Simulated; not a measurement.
**Bands, cutoff and cost in G0W0 for Diamond (Fd-3m, 2 atoms a cell)**

How do accuracy and time trade against each other in G0W0 on Diamond (Fd-3m, 2 atoms a cell)?

Method: G0W0 on PBE, plane waves, PAW.

## 1. Set-up

The structure is cubic, space group Fd-3m (No. 227). The conventional cell has a = 3.567 Å, b = 3.567 Å, c = 3.567 Å, α = 90.00°, β = 90.00°, γ = 90.00°. C has 4 C at 1.54 Å nearest.

The cell and positions come from the Crystallography Open Database and are kept as given unless a step says otherwise.

## 2. 47 empty bands, screening to 150 eV

Now the one-shot GW correction: screening in the RPA, then the self-energy of the levels asked for. This step takes hard PAW files.

Input file input.yaml:

```yaml
crystal:
  lattice:
    - [0.0, 1.78337, 1.78337]
    - [1.78337, 0.0, 1.78337]
    - [1.78337, 1.78337, 0.0]
  atoms:
    - { symbol: C, position: [0.0, 0.0, 0.0] }
    - { symbol: C, position: [0.25, 0.25, 0.25] }
kpoints:
  mp_grid: { grid: [12, 12, 12] }
hamiltonian:
  xc: pbe
  pseudopotentials: { kind: paw, source: dft }
scf:
  occupations: { method: fixed }
gw:
  n_empty_bands: 47
  ecut_chi: 150
  qp_bands: [v2, c2]
  qp_kpoints: band_edges
  screening: { model: contour_deformation }
```

Started as:

```bash
dft run input.yaml --threads 4 --pin off --max-ram 138240MiB --backend cuda --events-out ev --progress --plain --runs-dir out --devices 1 --max-vram 26GiB
```

Numbers of over 12 decimals in the logs are rounded to 6 here.

Output:

```text
GPUs: using 1 of 1 available (devices: 1).
Engine: dft, x86_64-unknown-linux-gnu
Pseudopotentials: kind: paw
Pseudopotential: C, paw, valence charge 4, recommended cutoff 820 eV (normal), C.paw
Functional definition: PBE
  parameter kappa = 0.804
  parameter beta = 0.066725
  exchange = pbe_x(kappa = kappa, mu = beta*pi^2/3)
  correlation = pbe_c(beta = beta)
device memory: the entry about to start is reckoned to put 0.9 GiB on a device that reports 61.3 GiB free (of which the cap on the GPU budget leaves the run 26.0 GiB)
GPU FFT provider: cuFFT
GPU libraries: cuBLAS 13.8.2, cuFFT 12.4.0, cuSOLVER 12.3.4
Crystal: 2 atoms, lattice volume = 11.344 Å³
Basis set: ecut = 820 eV, 609 PW (Γ)
Bands: 8, of which v1, the nominal top of the filled ones, is band 4 counted from 1 (3 counted from 0)
Symmetry: 48 space group operations
Space group: Fd-3m (ITA 227), of the structure as read, at distance tolerance 2.2e-5 Å
k-points: 72 of 1728
Non-local potential: C, projectors of the file, l = 0: 2, l = 1: 2
PAW form: soft (Blöchl's): semilocal exchange-correlation on the pseudo side does not see the compensation charge
PAW one-centre angular grid: C, 110 points (default); XC on 64 Gauss nodes
Initial density: superposition of atomic densities (chi_scale 0.1, normalization cell)
Initial wavefunctions: pseudopotential atomic-orbital guess
GPU buffer pool allocated for 13824 grid points (all kernels)
GPU transforms: local potential and band sums: pruned to the plane-wave sphere, on 24×24×24
Functional: x = pbe(κ = 0.804, μ = 0.219515), c = pbe(β = 0.066725)
SCF iter   1: F=—  HF=-502.231811 eV  |F-HF|=—  |Δ(HF+E_count)|=         —  Δρ=1.41e-1  dr2=1.59e0  ethr=3.10e-3  ⟨swp⟩=5.8  Hψ=4017  notcnv=0  defer=129
preconditioner: auto → none  [insulator: Δε(μ)=4.829 eV  Ē_g=19.613 eV  n_scr=0 (ndim 8)  ℏωp=31.2 eV  f_vac=0.000  ε∞_Penn≈3.5]
SCF iter   2: F=—  HF=-501.680439 eV  |F-HF|=—  |Δ(HF+E_count)|=   5.51e-1  Δρ=5.55e-2  dr2=2.19e-1  ethr=3.10e-3  ⟨swp⟩=2.7  Hψ=1569  notcnv=0  defer=118
SCF iter   3: F=—  HF=-501.619402 eV  |F-HF|=—  |Δ(HF+E_count)|=   6.10e-2  Δρ=6.10e-3  dr2=1.35e-3  ethr=2.74e-3  ⟨swp⟩=3.2  Hψ=1039  notcnv=0  defer=128
SCF iter   4: F=—  HF=-501.619820 eV  |F-HF|=—  |Δ(HF+E_count)|=   4.19e-4  Δρ=3.54e-4  dr2=6.78e-6  ethr=1.68e-5  ⟨swp⟩=3.1  Hψ=904  notcnv=0  defer=141
SCF iter   5: F=-501.619821 eV  HF=-501.619821 eV  |F-HF|=5.04e-8  |Δ(HF+E_count)|=   3.01e-7  Δρ=3.81e-5  dr2=3.91e-8  ethr=1.25e-9  ⟨swp⟩=4.9  Hψ=3412  notcnv=0
SCF 1 converged in 5 iterations: F = -501.619821 eV  dr2 = 3.91e-8
  greatest PAW one-centre occupation: 0.371 electrons in one spin orbital (limit 2), on the C atom at site 1 (counted from 0), in its partial waves of l = 0
device memory: the entry about to start is reckoned to put 1.1 GiB on a device that reports 60.3 GiB free (of which the cap on the GPU budget leaves the run 26.0 GiB)
NSCF: frozen V_eff on 72 k-points, pencils in batches of 32, up to order 32
the band table was solved once the SCF had ended and its energy, with any forces and stress, was formed, with the checks that follow a solve (5012 applications of the Hamiltonian). They found nothing against the state; the energy, forces and stress were not computed again (output.eigenvalues in the input reference)
device memory: the entry about to start is reckoned to put 2.4 GiB on a device that reports 58.7 GiB free (of which the cap on the GPU budget leaves the run 26.0 GiB)
NSCF: frozen V_eff on 72 k-points, pencils in batches of 32, up to order 224
G₀W₀ screening: q 1/72
[... further progress lines ...]
device memory: the entry about to start is reckoned to put 0.3 GiB on a device that reports 55.8 GiB free (of which the cap on the GPU budget leaves the run 26.0 GiB)
NSCF: frozen V_eff on 1 k-points
SCF converged after 5 iterations
Free energy (F): -501.619821 eV
Harris-Foulkes:  -501.619821 eV  (|F-HF|=5.04e-8)
Internal energy: -501.619821 eV  (E = F + TS)
E sigma→0 (E₀):  -501.619821 eV
Fermi energy:    13.359215 eV
--- Per-component energies (eV) ---
  E_band       = 35.108950
  E_kinetic    = 208.774445
  E_local      = -128.573859  (includes V_loc(G=0)·N_el)
  E_nonlocal   = 34.824155
  E_hartree    = 26.247180
  E_xc         = -105.041469
  E_vxc        = -126.711033  (∫ρ·V_xc dr)
  E_paw        = -189.888898  (= ΣΔE_a)
  E_vpaw       = -5.699351  (= ΣTr[D̂ρ^β])
  E_aug_tail   = -0.000012  (compensation charges beyond the density's cutoff)
  E_ewald      = -347.961363
  E_smearing   = -0.000000  (= −TS)
  E_closure    = 0.000000  (closes the sum)
  Σ components = -501.619821   (vs F -501.619821, Δ=0.00e0)
--- Band table (eV; the first three rows and the last of 72) ---
  k-point 0: bands = ["-8.1164", "13.3592", "13.3592", "13.3592", "18.9577", "18.9577", "18.9577", "26.6854"]
  k-point 1: bands = ["-7.9239", "12.1342", "13.0371", "13.0371", "19.3802", "19.3802", "19.6709", "26.8511"]
  k-point 2: bands = ["-7.3489", "9.6051", "12.3372", "12.3372", "20.2988", "20.2988", "20.7578", "27.3278"]
  k-point 71: bands = ["1.3897", "1.3897", "5.0416", "5.0416", "23.9860", "23.9860", "25.6805", "25.6805"]
--- G₀W₀: contour deformation, 6 samples at zero and on the imaginary axis and 3 off it, 1728 q-points, 47 empty bands' worth ---
  eigenvalues of the whole cell's RPA ε∞ on this k-mesh (on a slab, of 1 + 4πα/V) = 5.5505, 5.5505, 5.5505; static W/v taken at q = 0 is 0.180163
  bands read: the sum over 51 bands ends inside a degenerate multiplet in 4 slots, whose members it reads at an even weight; the widest, k=42: bands 51 to 52 (counted from 1) at 1/2 each
  gw.qp_kpoints: band_edges: 26 of 72 stored k-points solved, in 2 passes; an edge of the gap read off the rows below is read off those points alone
    valence top: of the k-points left out ik 8 came nearest to being solved in a further pass, in band 4 (counted from 1, as in the quasiparticle table): it holds the edge there only if its correction is more favourable than any solved in that band by at least 0.944 eV; those differ by 0.526 eV
    conduction bottom: of the k-points left out ik 41 came nearest to being solved in a further pass, in band 5 (counted from 1, as in the quasiparticle table): it holds the edge there only if its correction is more favourable than any solved in that band by at least 0.928 eV; those differ by 0.600 eV
    ik  band        ε_KS         Σx   Σc(E_QP)       V_xc       Z   E_QP_lin       E_QP  E_QP is
     0     3     13.3592   -20.0462     1.6924   -17.7742  0.8292    12.7785    12.7796  root
     0     4     13.3592   -20.0462     1.6924   -17.7742  0.8292    12.7785    12.7796  root
     0     5     18.9577   -10.3086    -4.9880   -16.3982  0.8293    20.0643    20.0592  root
     0     6     18.9577   -10.3086    -4.9880   -16.3982  0.8293    20.0643    20.0592  root
     1     3     13.0371   -20.0253     1.7674   -17.6640  0.8284    12.4420    12.4433  root
     1     4     13.0371   -20.0253     1.7674   -17.6640  0.8284    12.4420    12.4433  root
     1     5     19.3802   -10.2908    -5.1076   -16.5203  0.8277    20.5077    20.5021  root
     1     6     19.3802   -10.2908    -5.1076   -16.5203  0.8277    20.5077    20.5021  root
     2     3     12.3372   -20.1238     1.9890   -17.4931  0.8262    11.6940    11.6955  root
     2     4     12.3372   -20.1238     1.9890   -17.4931  0.8262    11.6940    11.6955  root
     2     5     20.2988   -10.0877    -5.4159   -16.6787  0.8240    21.4808    21.4739  root
     2     6     20.2988   -10.0877    -5.4159   -16.6787  0.8240    21.4808    21.4739  root
     3     3     11.6150   -20.3404     2.2574   -17.3806  0.8237    10.9105    10.9125  root
     3     4     11.6150   -20.3404     2.2574   -17.3806  0.8237    10.9105    10.9125  root
     3     5     21.1558    -9.7124    -5.7106   -16.6375  0.8212    22.3785    22.3704  root
     3     6     21.1558    -9.7124    -5.7106   -16.6375  0.8212    22.3785    22.3704  root
     4     3     11.0416   -20.5578     2.4815   -17.3227  0.8215    10.2853    10.2879  root
     4     4     11.0416   -20.5578     2.4815   -17.3227  0.8215    10.2853    10.2879  root
     4     5     21.6435    -9.3159    -5.8474   -16.3754  0.8212    22.8642    22.8556  root
     4     6     21.6435    -9.3159    -5.8474   -16.3754  0.8212    22.8642    22.8556  root
     5     3     10.6825   -20.7075     2.6235   -17.2979  0.8201     9.8935     9.8964  root
     5     4     10.6825   -20.7075     2.6235   -17.2979  0.8201     9.8935     9.8964  root
     5     5     21.8028    -9.0384    -5.8645   -16.0928  0.8227    23.0009    22.9927  root
     5     6     21.8028    -9.0384    -5.8645   -16.0928  0.8227    23.0009    22.9927  root
[...]
70     3      5.5541   -20.8832     4.0447   -15.7477  0.7937     4.4526     4.4632  root
    70     4      5.5541   -20.8832     4.0447   -15.7477  0.7937     4.4526     4.4632  root
    70     5     21.5841    -8.6374    -5.7122   -15.2359  0.8277    22.4750    22.4704  root
    70     6     21.5841    -8.6374    -5.7122   -15.2359  0.8277    22.4750    22.4704  root
    71     3      5.0416   -20.7161     4.1709   -15.4400  0.7896     3.9247     3.9364  root
    71     4      5.0416   -20.7161     4.1709   -15.4400  0.7896     3.9247     3.9364  root
    71     5     23.9860    -7.7328    -6.1918   -14.9064  0.8187    24.9751    24.9678  root
    71     6     23.9860    -7.7328    -6.1918   -14.9064  0.8187    24.9751    24.9678  root
```

The job ended after 87 s (1 × NVIDIA H100 80GB HBM3 (shared by 3 runs) with 4 threads of AMD EPYC 7R13 (Zen 3), shared host; peak memory 1 GiB; 2.5 min of CPU time).

This step gave:

* bands summed: 51
* RPA ε∞ on this mesh (eigenvalues): 5.551, 5.551, 5.551
* plane waves in the screening matrix: 59
* q-points in the mesh: 1728
* G0W0 gap on the mesh: 5.456 eV
* k of the valence top: 0, 0, 0
* k of the conduction bottom: 0, 0.4167, 0.4167
* starting gap on the mesh: 4.158 eV
* Z at the valence top: 0.8292
* Z at the conduction bottom: 0.8412
* least direct G0W0 gap on the computed points: 7.280 eV

The gap on the mesh goes from 4.16 eV to 5.46 eV, a correction of +1.30 eV, though a band edge has moved to another state.

## 3. 101 empty bands, screening to 250 eV

Another rung: the empty bands reach about as high as the screening cutoff, so the two stay in balance.

input.yaml, as its differences from that of step 2:

```diff
@@ -16,4 +16,4 @@
 gw:
-  n_empty_bands: 47
-  ecut_chi: 150
+  n_empty_bands: 101
+  ecut_chi: 250
   qp_bands: [v2, c2]
```

Output:

```text
GPUs: using 1 of 1 available (devices: 1).
[...]
GPU FFT provider: cuFFT
GPU libraries: cuBLAS 13.8.2, cuFFT 12.4.0, cuSOLVER 12.3.4
Crystal: 2 atoms, lattice volume = 11.344 Å³
Basis set: ecut = 820 eV, 609 PW (Γ)
Bands: 8, of which v1, the nominal top of the filled ones, is band 4 counted from 1 (3 counted from 0)
Symmetry: 48 space group operations
[...]
k-points: 72 of 1728
[...]
GPU buffer pool allocated for 13824 grid points (all kernels)
[...]
SCF iter   1: F=—  HF=-502.231811 eV  |F-HF|=—  |Δ(HF+E_count)|=         —  Δρ=1.41e-1  dr2=1.59e0  ethr=3.10e-3  ⟨swp⟩=5.8  Hψ=4017  notcnv=0  defer=129
[...]
SCF iter   5: F=-501.619821 eV  HF=-501.619821 eV  |F-HF|=5.04e-8  |Δ(HF+E_count)|=   3.01e-7  Δρ=3.81e-5  dr2=3.91e-8  ethr=1.25e-9  ⟨swp⟩=4.9  Hψ=3412  notcnv=0
SCF 1 converged in 5 iterations: F = -501.619821 eV  dr2 = 3.91e-8
[...]
NSCF: frozen V_eff on 72 k-points, pencils in batches of 32, up to order 32
[...]
NSCF: frozen V_eff on 72 k-points
G₀W₀ screening: q 1/72
[... further progress lines ...]
[...]
SCF converged after 5 iterations
Free energy (F): -501.619821 eV
[...]
Internal energy: -501.619821 eV  (E = F + TS)
E sigma→0 (E₀):  -501.619821 eV
Fermi energy:    13.359215 eV
[...]
--- Band table (eV; the first three rows and the last of 72) ---
[...]
0     3     13.3592   -20.0462     1.3866   -17.7742  0.8277    12.4712    12.4739  root
     0     4     13.3592   -20.0462     1.3866   -17.7742  0.8277    12.4712    12.4739  root
     0     5     18.9577   -10.3086    -5.1992   -16.3982  0.8283    19.8514    19.8481  root
     0     6     18.9577   -10.3086    -5.1992   -16.3982  0.8283    19.8514    19.8481  root
     1     3     13.0371   -20.0253     1.4685   -17.6640  0.8269    12.1415    12.1443  root
     1     4     13.0371   -20.0253     1.4685   -17.6640  0.8269    12.1415    12.1443  root
     1     5     19.3802   -10.2908    -5.3249   -16.5203  0.8266    20.2884    20.2849  root
     1     6     19.3802   -10.2908    -5.3249   -16.5203  0.8266    20.2884    20.2849  root
[...]
71     3      5.0416   -20.7161     3.9797   -15.4400  0.7887     3.7289     3.7453  root
    71     4      5.0416   -20.7161     3.9797   -15.4400  0.7887     3.7289     3.7453  root
    71     5     23.9860    -7.7328    -6.3955   -14.9064  0.8176    24.7686    24.7641  root
    71     6     23.9860    -7.7328    -6.3955   -14.9064  0.8176    24.7686    24.7641  root
```

The job ended after 91 s (1 × NVIDIA H100 80GB HBM3 (shared by 3 runs) with 4 threads; peak memory 1.2 GiB).

Numbers from this step:

```yaml
bands_summed: 105
rpa_eps_infinity_on_this_mesh_eigenvalues: 5.536, 5.536, 5.536
plane_waves_in_the_screening_matrix: 113
q_points_in_the_mesh: 1728
g0w0_gap_on_the_mesh: 5.576 eV
k_of_the_valence_top: 0, 0, 0
k_of_the_conduction_bottom: 0, 0.3333, 0.3333
starting_gap_on_the_mesh: 4.158 eV
z_at_the_valence_top: 0.8277
z_at_the_conduction_bottom: 0.8384
least_direct_g0w0_gap_on_the_computed_points: 7.374 eV
```

Against the run with 12×12×12 mesh, 47 empty bands, screening to 150 eV, hard PAW files, the gap moves by +0.12 eV.

## 4. 190 empty bands, screening to 380 eV

input.yaml, as its differences from that of step 3:

```diff
@@ -16,4 +16,4 @@
 gw:
-  n_empty_bands: 101
-  ecut_chi: 250
+  n_empty_bands: 190
+  ecut_chi: 380
   qp_bands: [v2, c2]
```

Output:

```text
GPUs: using 1 of 1 available (devices: 1).
[...]
GPU FFT provider: cuFFT
GPU libraries: cuBLAS 13.8.2, cuFFT 12.4.0, cuSOLVER 12.3.4
Crystal: 2 atoms, lattice volume = 11.344 Å³
Basis set: ecut = 820 eV, 609 PW (Γ)
Bands: 8, of which v1, the nominal top of the filled ones, is band 4 counted from 1 (3 counted from 0)
Symmetry: 48 space group operations
[...]
k-points: 72 of 1728
[...]
1     6     19.3802   -10.2908    -5.4284   -16.5203  0.8262    20.1841    20.1813  root
[...]
71     3      5.0416   -20.7161     3.8997   -15.4400  0.7885     3.6464     3.6653  root
    71     4      5.0416   -20.7161     3.8997   -15.4400  0.7885     3.6464     3.6653  root
    71     5     23.9860    -7.7328    -6.4877   -14.9064  0.8172    24.6754    24.6719  root
    71     6     23.9860    -7.7328    -6.4877   -14.9064  0.8172    24.6754    24.6719  root
[key lines of the parts left out:]
SCF converged after 5 iterations
Free energy (F): -501.619821 eV
Fermi energy:    13.359215 eV
```

Run time: 1.8 min. Hardware: 1 × NVIDIA H100 80GB HBM3 (shared by 3 runs) with 4 threads; peak memory 1.7 GiB; 3.9 min of CPU time.

This step gave:

```
bands summed                                 : 194
RPA ε∞ on this mesh (eigenvalues)            : 5.534, 5.534, 5.534
plane waves in the screening matrix          : 181
G0W0 gap on the mesh                         : 5.622 eV
k of the valence top                         : 0, 0, 0
k of the conduction bottom                   : 0, 0.3333, 0.3333
starting gap on the mesh                     : 4.158 eV
least direct G0W0 gap on the computed points : 7.403 eV
```

Against the run with 12×12×12 mesh, 101 empty bands, screening to 250 eV, hard PAW files, the gap moves by +0.05 eV.

(Part 1 of 2 ends here.)

[Paths, hosts, dates, memory and timing lines, banners, echoed tables and standing remarks are left out of the program output.]

[Logs are printed without paths, hosts, clocks, repeated set-up lines and the standing remarks that a program may print on its own settings, such as how far it seeks lower states.]

[Runs of the session that timed out or met a known fault of the program may be left out.]

[Cells called generated may have been cut or substituted from an entry of the Crystallography Open Database or the Materials Project.]

[Hosts, paths, dates, database ids (printed as entryN), source tags and the programs' standing remarks are cut or masked in the printed files.]
